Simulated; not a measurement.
**The 2H-WSTe bilayer (2H stacking) under a gate**

Aim: charge, voltage and capacitance of the 2H-WSTe bilayer (2H stacking) in a field-effect set-up.

Calculated with an electronic-structure code; plane-wave DFT, PBE-D3(BJ), built-in PAW, in the first sound run; inputs show where later runs differ.

Most raw output is cut from this account.

**1. Starting point**

The cell holds 6 atoms: 2 Te, 2 W and 2 S. Its edges and angles: a = 3.365 Å, b = 3.365 Å, c = 52.177 Å, α = 90.0°, β = 90.0°, γ = 120.0°. Regions: layer 1: 2H-WSTe, 3 atoms (1 Te, 1 W and 1 S); layer 2: 2H-WSTe, 3 atoms (1 Te, 1 W and 1 S). Vacuum lies along c.

**2. Relaxation**

The starting cell is a guess, so the in-plane lattice and the atoms are relaxed first, with the slab cut off from its images along the normal.

Input file input.yaml:

```yaml
crystal:
  lattice:
    - [3.365, 0.0, 0.0]
    - [-1.6825, 2.9141754837, 0.0]
    - [0.0, 0.0, 52.1773003816]
  atoms:
    - { symbol: Te, position: [0.3333333333, 0.6666666667, 0.3986407853] }
    - { symbol: W, position: [0.0, 0.0, 0.4388139779] }
    - { symbol: S, position: [0.3333333333, 0.6666666667, 0.4698144598] }
    - { symbol: Te, position: [0.0, 0.0, 0.5301855402] }
    - { symbol: W, position: [0.3333333333, 0.6666666667, 0.5703587328] }
    - { symbol: S, position: [0.0, 0.0, 0.6013592147] }
  periodic: [true, true, false]
kpoints:
  mp_grid: { grid: [12, 12, 1] }
hamiltonian:
  xc: pbe
  dispersion: d3bj
scf:
  occupations: { method: fermi_dirac, width: 0.05 }
  convergence: { dr2_threshold: 1.0e-09 }
relax:
  f_tol: 0.004
  max_steps: 90
  cell: {}
output:
  write_potential: true
  write_density: true
  volumetric_format: npy
```

Run with:

```console
> dft run input.yaml --threads 4 --pin off --max-ram 16384MiB --backend cpu --events-out ev --progress --plain --runs-dir out
```

The job ended after 1.8 min (4 threads of Arm Neoverse V1, shared host; peak memory 1.1 GiB; 7 min of CPU time).

Step by step:

```tsv
step	energy less that of the first step (eV)	largest force component (eV/Å)	volume (Å³)
1	0.0000	2.1596	511.66
2	-0.7418	0.8967	503.13
3	-0.8082	0.1424	498.45
4	-0.8066	0.0538	499.76
5	-0.8115	0.0143	499.31
6	-0.8116	0.0033	499.58
7*	-0.8110	0.0033	499.58
```

Relaxation steps marked * repeat the geometry before them on a plane-wave basis chosen anew for their cell, so energy and pressure can jump there. Relaxation step 4 was tried and not accepted.

The run keeps the 6 symmetry operations that it works with, so distortions that break them were not tested.

```tsv
cell as run	before	after	change
a (Å)	3.365	3.325	-1.2 %
b (Å)	3.365	3.325	-1.2 %
```

The atoms that moved most (Å, along periodic axes as changes of fractional coordinates times the final cell, across vacuum about the mean position):

```tsv
atom	dx	dy	dz	length
Te1	0.000	0.000	0.356	0.356
S6	0.000	0.000	-0.340	0.340
W5	0.000	0.000	-0.210	0.210
W2	0.000	0.000	0.179	0.179
S3	0.000	0.000	0.050	0.050
Te4	0.000	0.000	-0.035	0.035
```

Final coordinates:

```xyz
6
Lattice="3.3250 0.0000 0.0000 -1.6625 2.8796 0.0000 0.0000 0.0000 52.1773" Properties=species:S:1:pos:R:3
Te    0.0000    1.9197   21.1557
W     0.0000    0.0000   23.0755
S     0.0000    1.9197   24.5634
Te    0.0000    0.0000   27.6284
W     0.0000    1.9197   29.5503
S     0.0000    0.0000   31.0373
```

This step gave:

* energy at zero smearing: -36538.3580 eV

The lattice constant a goes from 3.365 to 3.325 Å.

**3. Gated layer, added electrons 0, start network**

The slab is cut off from its images along the normal. A charged sheet stands for each gate, the layer takes the opposite charge, and a barrier ahead of the sheet keeps electrons from leaking to it. The uncharged case sets the zero; a dense mesh is needed because few carriers fill a small part of the zone.

The cell differs from the one that the last finished run ended in (c 52.177 → 50.482 Å).

Input file input.yaml:

```yaml
crystal:
  lattice:
    - [3.3250441343, 0.0, 0.0]
    - [-1.6625220671, 2.879572689, 0.0]
    - [0.0, 0.0, 50.4816557189]
  atoms:
    - { symbol: Te, position: [0.3333333333, 0.6666666667, 0.4021262716] }
    - { symbol: W, position: [0.0, 0.0, 0.4401568998] }
    - { symbol: S, position: [0.3333333333, 0.6666666667, 0.4696300471] }
    - { symbol: Te, position: [0.0, 0.0, 0.5303451407] }
    - { symbol: W, position: [0.3333333333, 0.6666666667, 0.568416366] }
    - { symbol: S, position: [0.0, 0.0, 0.5978737284] }
  periodic: [true, true, false]
  symmetry: { detect: true }
kpoints:
  mp_grid: { grid: [48, 48, 1] }
  band_path:
    path: [[0, 0, 0], [0.5, 0, 0], [0.33333333, 0.33333333, 0], [0, 0, 0]]
    npoints: 16
hamiltonian:
  xc: pbe
  dispersion: d3bj
scf:
  occupations: { method: fermi_dirac, width: 0.02585 }
  convergence: { dr2_threshold: 1.0e-10 }
output:
  forces: true
  eigenvalues: true
  dos: { projected: true, e_range: [-3, 3], de: 0.01 }
  write_potential: true
  write_density: true
  volumetric_format: npy
  elf: true
external_charges:
  - { charge: 0, barrier: 10, axis: 3, height: 33.682, sigma: 0.25 }
```

Run time: 4.5 min. Hardware: 4 threads; peak memory 3 GiB; 18 min of CPU time.

Numbers from this step:

```
energy at zero smearing                                                             : -36538.3568 eV
gap along the path                                                                  : 0.1102 eV
smallest direct gap along the path                                                  : 0.5636 eV
gap, the smaller of path and mesh                                                   : 0.1102 eV
potential beyond the upper barrier and gate, less the barrier, from the Fermi level : 5.628 eV
```

Running mean over a fixed 2.7 Å (it still follows the layers) of the planar mean; beyond a gate it holds the 10 eV model barrier. Electron's electrostatic potential energy less the Fermi level against z:

z (Å), electron's electrostatic potential energy less the Fermi level (eV) and a bar from the least value:
```
        4        3.1 ################
        6        3.1 ################
        8        3.1 ################
       10        3.1 ################
       12        3.1 ################
       14        3.1 ################
       16        3.1 ################
       18        2.4 ###############
       20       -3.2 ########
       22      -10.7 
       24       -4.3 #######
       26       -0.7 ###########
       28       -8.4 ###
       30       -6.4 #####
       32        4.5 #################
       34       11.8 ##########################
       36       15.6 ##############################
       38       15.6 ##############################
       40       15.6 ##############################
       42       15.6 ##############################
       44       15.6 ##############################
       46       15.6 ##############################
```

The density of states has structure finer than the step of the table below, so its rows give means over 0.1 eV, whole bins alone (the curve runs from -3 to 2.05 eV). Peaks (eV: height): -2.26: 8.24, -1.95: 8.71, -1.75: 16.9, -0.65: 10.3, 0.98: 8.86, 1.23: 9.14, 1.45: 8.23.

Table of density of states by energy, zero at the Fermi level of the run, which the smearing sets inside the gap; means over each step:

energy (eV), density of states (states/eV a cell) and a bar:
```
     -2.9        5.4 ####################
     -2.8        2.9 ###########
     -2.7        3.5 #############
     -2.6        3.7 ##############
     -2.5        2.5 #########
     -2.4        2.8 ##########
     -2.3        5.2 ####################
     -2.2        6.8 ##########################
     -2.1        4.4 #################
     -2.0        4.5 #################
     -1.9        5.4 #####################
     -1.8        5.4 #####################
     -1.7        7.8 ##############################
     -1.6        4.1 ################
     -1.5        2.2 ########
     -1.4        2.0 #######
     -1.3        2.3 #########
     -1.2        3.3 ############
     -1.1        1.9 #######
     -1.0        1.2 #####
     -0.9        1.2 #####
     -0.8        2.0 ########
     -0.7        4.4 #################
     -0.6        6.1 #######################
     -0.5        3.9 ###############
     -0.4        1.4 #####
     -0.3        0.7 ##
     -0.2        0.7 ##
     -0.1        0.7 ###
      0.0        0.0 
      0.1        1.4 #####
      0.2        2.3 #########
      0.3        3.8 ##############
      0.4        3.5 #############
      0.5        2.2 ########
      0.6        1.7 #######
      0.7        1.5 ######
      0.8        1.3 #####
      0.9        0.5 ##
      1.0        5.6 ######################
      1.1        4.8 ##################
      1.2        6.8 ##########################
      1.3        5.1 ###################
      1.4        6.0 #######################
      1.5        6.2 ########################
      1.6        2.6 ##########
      1.7        1.4 #####
      1.8        1.7 ######
      1.9        4.4 #################
      2.0        6.2 ########################
```

Projected DOS per atom over height of the atomic layer and energy from the Fermi level. Layers: Te W S Te W S from below.

Ten even steps from '_' (0.00 states/eV) to '@' (3.03 states/eV), each cell a mean:
```
..++::..==__
__..____..__
..++--..++__
::@@::..::__
::@@..______
__::________
..==________
::##________
__::________
________..__
________::..
______--@@--
______..::..
______..::__
______..==..
__::__..::__
::##::::::..
..--..--..::
..--__**----
..--__..____
..--__::....
..::__..----
```
Columns: height of the atomic layer (Å) from 20.3 to 30.2 (not evenly spaced); rows upwards: energy from the Fermi level (eV) from -2.98 to 2.02.

The electronic bands at the labelled points (eV, zero at the Fermi level of the run, which the smearing sets inside the gap):

```tsv
point	band 33	band 34	band 35	band 36	band 37	band 38	band 39	band 40
Γ	-0.92	-0.92	-0.81	-0.04	1.47	1.47	2.36	2.57
halfway	-2.19	-1.83	-1.15	-0.82	0.36	1.16	1.47	2.07
M	-2.18	-1.91	-1.03	-0.74	0.87	1.05	1.97	2.19
halfway	-2.74	-2.28	-1.62	-0.48	0.60	1.36	1.66	2.00
K	-3.30	-2.30	-1.52	-0.39	0.18	1.12	1.33	2.10
halfway	-2.03	-1.77	-1.72	-0.56	0.12	0.99	1.16	1.82
Γ	-0.92	-0.92	-0.81	-0.04	1.47	1.47	2.36	2.57
```

ELF in the ca plane at fractional y = 0.667, with atoms of Te and S and W within 0.2 Å of it. It is the smooth field of the valence electrons, not physical close to the nuclei.

Ten even steps from '0' (0.00) to '9' (0.91), each cell a mean:
```
00000000000123444322322332101476555543346777
00000000000012233212321221001476555543346788
00000000001355555532223565410366556532235777
00000000135786545652236888851134555334533554
00000000258975212453247758983012343257663221
00000001368974001342257405994000122374274221
00000001368974101443257526994001233365474221
00000000147886434553247889972023454346653343
00000000013576555642224787630255556422224666
```
Columns run along c (16.0 Å, from fractional 0.30 to 0.61 of the cell), rows up along a (3.3 Å). Atoms in or near the plane, at fractional coordinates: Te at (0.40, 0.33), S at (0.47, 0.33), W at (0.57, 0.33).

Valence density in the ca plane at fractional y = 0.667, with atoms of Te and S and W within 0.2 Å of it. It is the smooth field of the valence electrons, not physical close to the nuclei.

Ten steps, logarithmic in the rise over the least value, from '0' (0 e/Å³) to '9' (14 e/Å³), each cell a mean:
```
00000000000001122223332211000122333222222332
00000000000001112223332111000123333222222332
00000000000011222222322222100112332222222222
00000000000123454322223343210011222235543221
00000000000125787422223444321001122357764211
00000000000136998532224424421001112467775210
00000000000135898422224434421001112367774210
00000000000124665322223444321011222346653211
00000000000012333222222332110012222223332222
```
Columns run along c (16.0 Å, from fractional 0.30 to 0.61 of the cell), rows up along a (3.3 Å). Atoms in or near the plane, at fractional coordinates: Te at (0.40, 0.33), S at (0.47, 0.33), W at (0.57, 0.33).

Electrostatic potential energy in the ca plane at fractional y = 0.667, with atoms of Te and S and W within 0.2 Å of it. With pseudopotentials it is smooth inside the atoms' cores, unlike the true potential.

Ten even steps from '0' (-46 eV) to '9' (-1 eV), each cell a mean:
```
99999999999999888876567899999987557898898888
99999999999999989876567899999986557899998878
99999999999998777887678889999997667887788889
99999999999986555688888656899998888863247899
99999999999975897578886101599999998610005899
99999999999967999578984021389999998500003899
99999999999966999578985010489999998600003899
99999999999975675588887423799999888730026899
99999999999997656787778878999998778876678899
```
Columns run along c (16.0 Å, from fractional 0.30 to 0.61 of the cell; values clipped at the 3rd and 97th percentile), rows up along a (3.3 Å). Atoms in or near the plane, at fractional coordinates: Te at (0.40, 0.33), S at (0.47, 0.33), W at (0.57, 0.33).

The gap, the smaller of path and mesh, is 0.110 eV.

**4. Gated layer, added electrons 1×10¹³ per cm²**

Edit input.yaml of step 3 so:

```diff
@@ -14,2 +14,3 @@
   symmetry: { detect: true }
+total_charge: -0.009575
 kpoints:
@@ -28,3 +29,2 @@
   eigenvalues: true
-  dos: { projected: true, e_range: [-3, 3], de: 0.01 }
   write_potential: true
@@ -32,4 +32,4 @@
   volumetric_format: npy
-  elf: true
 external_charges:
   - { charge: 0, barrier: 10, axis: 3, height: 33.682, sigma: 0.25 }
+  - { charge: 0.009575, axis: 3, height: 35.182, sigma: 0.5 }
```

Run time: 7.2 min. Hardware: 4 threads; peak memory 3 GiB; 29 min of CPU time.

This step gave:

```
energy at zero smearing                                                             : -36538.4069 eV
potential beyond the upper barrier and gate, less the barrier, from the Fermi level : 4.796 eV
```

Electronic bands along the path, in eV, zero at the Fermi level:

```tsv
point	band 33	band 34	band 35	band 36	band 37	band 38	band 39	band 40
Γ	-1.03	-1.03	-0.87	-0.17	1.44	1.44	2.34	2.55
halfway	-2.26	-1.90	-1.26	-0.94	0.33	1.13	1.39	2.01
M	-2.24	-1.94	-1.15	-0.84	0.84	1.03	1.93	2.10
halfway	-2.84	-2.38	-1.66	-0.59	0.58	1.33	1.59	1.94
K	-3.37	-2.40	-1.54	-0.49	0.15	1.08	1.23	2.07
halfway	-2.14	-1.86	-1.76	-0.68	0.09	0.96	1.09	1.76
Γ	-1.03	-1.03	-0.87	-0.17	1.44	1.44	2.34	2.55
```

Against the uncharged case this takes +0.83 V.

**5. Gated layer, added electrons 3×10¹³ per cm²**

Edit input.yaml of step 4 so:

```diff
@@ -14,3 +14,3 @@
   symmetry: { detect: true }
-total_charge: -0.009575
+total_charge: -0.028724
 kpoints:
@@ -34,2 +34,2 @@
   - { charge: 0, barrier: 10, axis: 3, height: 33.682, sigma: 0.25 }
-  - { charge: 0.009575, axis: 3, height: 35.182, sigma: 0.5 }
+  - { charge: 0.028724, axis: 3, height: 35.182, sigma: 0.5 }
```

Run time: 5.5 min. Hardware: 4 threads; peak memory 3 GiB; 22 min of CPU time.

Electronic bands along the path, in eV, zero at the Fermi level:

```tsv
point	band 33	band 34	band 35	band 36	band 37	band 38	band 39	band 40
Γ	-1.29	-1.29	-0.97	-0.45	1.40	1.40	2.28	2.28
halfway	-2.35	-2.00	-1.51	-1.23	0.30	1.10	1.18	1.92
M	-2.31	-1.96	-1.44	-1.10	0.82	1.00	1.77	1.84
halfway	-3.10	-2.63	-1.69	-0.86	0.56	1.29	1.39	1.82
K	-3.47	-2.67	-1.56	-0.74	0.13	0.97	1.03	2.02
halfway	-2.39	-2.10	-1.81	-0.95	0.06	0.86	0.95	1.64
Γ	-1.29	-1.29	-0.97	-0.45	1.40	1.40	2.28	2.28
```

Against the uncharged case this takes +2.55 V.

**6. Gated layer, added electrons 6×10¹³ per cm²**

Edit input.yaml of step 5 so:

```diff
@@ -14,3 +14,3 @@
   symmetry: { detect: true }
-total_charge: -0.028724
+total_charge: -0.057448
 kpoints:
@@ -34,2 +34,2 @@
   - { charge: 0, barrier: 10, axis: 3, height: 33.682, sigma: 0.25 }
-  - { charge: 0.028724, axis: 3, height: 35.182, sigma: 0.5 }
+  - { charge: 0.057448, axis: 3, height: 35.182, sigma: 0.5 }
```

Run time: 4.6 min. Hardware: 4 threads; peak memory 3 GiB.

The electronic bands at the labelled points (eV, zero at the Fermi level):

```tsv
point	band 33	band 34	band 35	band 36	band 37	band 38	band 39	band 40
Γ	-1.63	-1.63	-1.15	-0.76	1.38	1.38	1.91	1.91
halfway	-2.35	-2.07	-1.84	-1.61	0.29	0.90	1.09	1.63
M	-2.34	-1.97	-1.81	-1.43	0.81	1.00	1.49	1.50
halfway	-3.40	-2.95	-1.71	-1.20	0.55	1.05	1.31	1.65
K	-3.53	-3.00	-1.57	-1.07	0.12	0.62	0.97	1.72
halfway	-2.73	-2.40	-1.83	-1.31	0.03	0.60	0.93	1.44
Γ	-1.63	-1.63	-1.15	-0.76	1.38	1.38	1.91	1.91
```

Against the uncharged case this takes +5.05 V.

**7. Gated layer, added electrons 10×10¹³ per cm²**

Edit input.yaml of step 6 so:

```diff
@@ -14,3 +14,3 @@
   symmetry: { detect: true }
-total_charge: -0.057448
+total_charge: -0.095747
 kpoints:
@@ -34,2 +34,2 @@
   - { charge: 0, barrier: 10, axis: 3, height: 33.682, sigma: 0.25 }
-  - { charge: 0.057448, axis: 3, height: 35.182, sigma: 0.5 }
+  - { charge: 0.095747, axis: 3, height: 35.182, sigma: 0.5 }
```

Run time: 4.6 min. Hardware: 4 threads; peak memory 3 GiB.

Against the uncharged case this takes +8.12 V.

**8. Gated layer, added electrons -1×10¹³ per cm²**

Edit input.yaml of step 7 so:

```diff
@@ -14,3 +14,3 @@
   symmetry: { detect: true }
-total_charge: -0.095747
+total_charge: 0.009575
 kpoints:
@@ -34,2 +34,2 @@
   - { charge: 0, barrier: 10, axis: 3, height: 33.682, sigma: 0.25 }
-  - { charge: 0.095747, axis: 3, height: 35.182, sigma: 0.5 }
+  - { charge: -0.009575, axis: 3, height: 35.182, sigma: 0.5 }
```

Run time: 6.5 min. Hardware: 4 threads; peak memory 3 GiB.

Against the uncharged case this takes -0.74 V.

**9. Gated layer, added electrons -3×10¹³ per cm²**

Edit input.yaml of step 8 so:

```diff
@@ -14,3 +14,3 @@
   symmetry: { detect: true }
-total_charge: 0.009575
+total_charge: 0.028724
 kpoints:
@@ -34,2 +34,2 @@
   - { charge: 0, barrier: 10, axis: 3, height: 33.682, sigma: 0.25 }
-  - { charge: -0.009575, axis: 3, height: 35.182, sigma: 0.5 }
+  - { charge: -0.028724, axis: 3, height: 35.182, sigma: 0.5 }
```

The job ended after 6.5 min (4 threads; peak memory 3 GiB; 26 min of CPU time).

Against the uncharged case this takes -2.20 V.

**10. Gated layer, added electrons -6×10¹³ per cm²**

Edit input.yaml of step 9 so:

```diff
@@ -14,3 +14,3 @@
   symmetry: { detect: true }
-total_charge: 0.028724
+total_charge: 0.057448
 kpoints:
@@ -29,2 +29,3 @@
   eigenvalues: true
+  dos: { projected: true, e_range: [-3, 3], de: 0.01 }
   write_potential: true
@@ -32,4 +33,5 @@
   volumetric_format: npy
+  elf: true
 external_charges:
   - { charge: 0, barrier: 10, axis: 3, height: 33.682, sigma: 0.25 }
-  - { charge: -0.028724, axis: 3, height: 35.182, sigma: 0.5 }
+  - { charge: -0.057448, axis: 3, height: 35.182, sigma: 0.5 }
```

The job ended after 7.8 min (4 threads; peak memory 3 GiB).

Against the uncharged case this takes -4.39 V.

[end of part 1 of 2]

[Logs are printed without paths, hosts, clocks, repeated set-up lines and the standing remarks that a program may print on its own settings, such as how far it seeks lower states.]

[Hosts, paths, dates, database ids (printed as entryN), source tags and the programs' standing remarks are cut or masked in the printed files.]

[Maps of the electrostatic potential energy from the program leave out the sawtooth potential of an applied field or a dipole correction, so their vacuum need not be flat; planar profiles and work functions include it.]

[The density of states shown here was stored with 400 of the rows of the run's finer table, so its peaks can read low, often by over a quarter, or be missed, and its means over a window can be off by a tenth or more.]
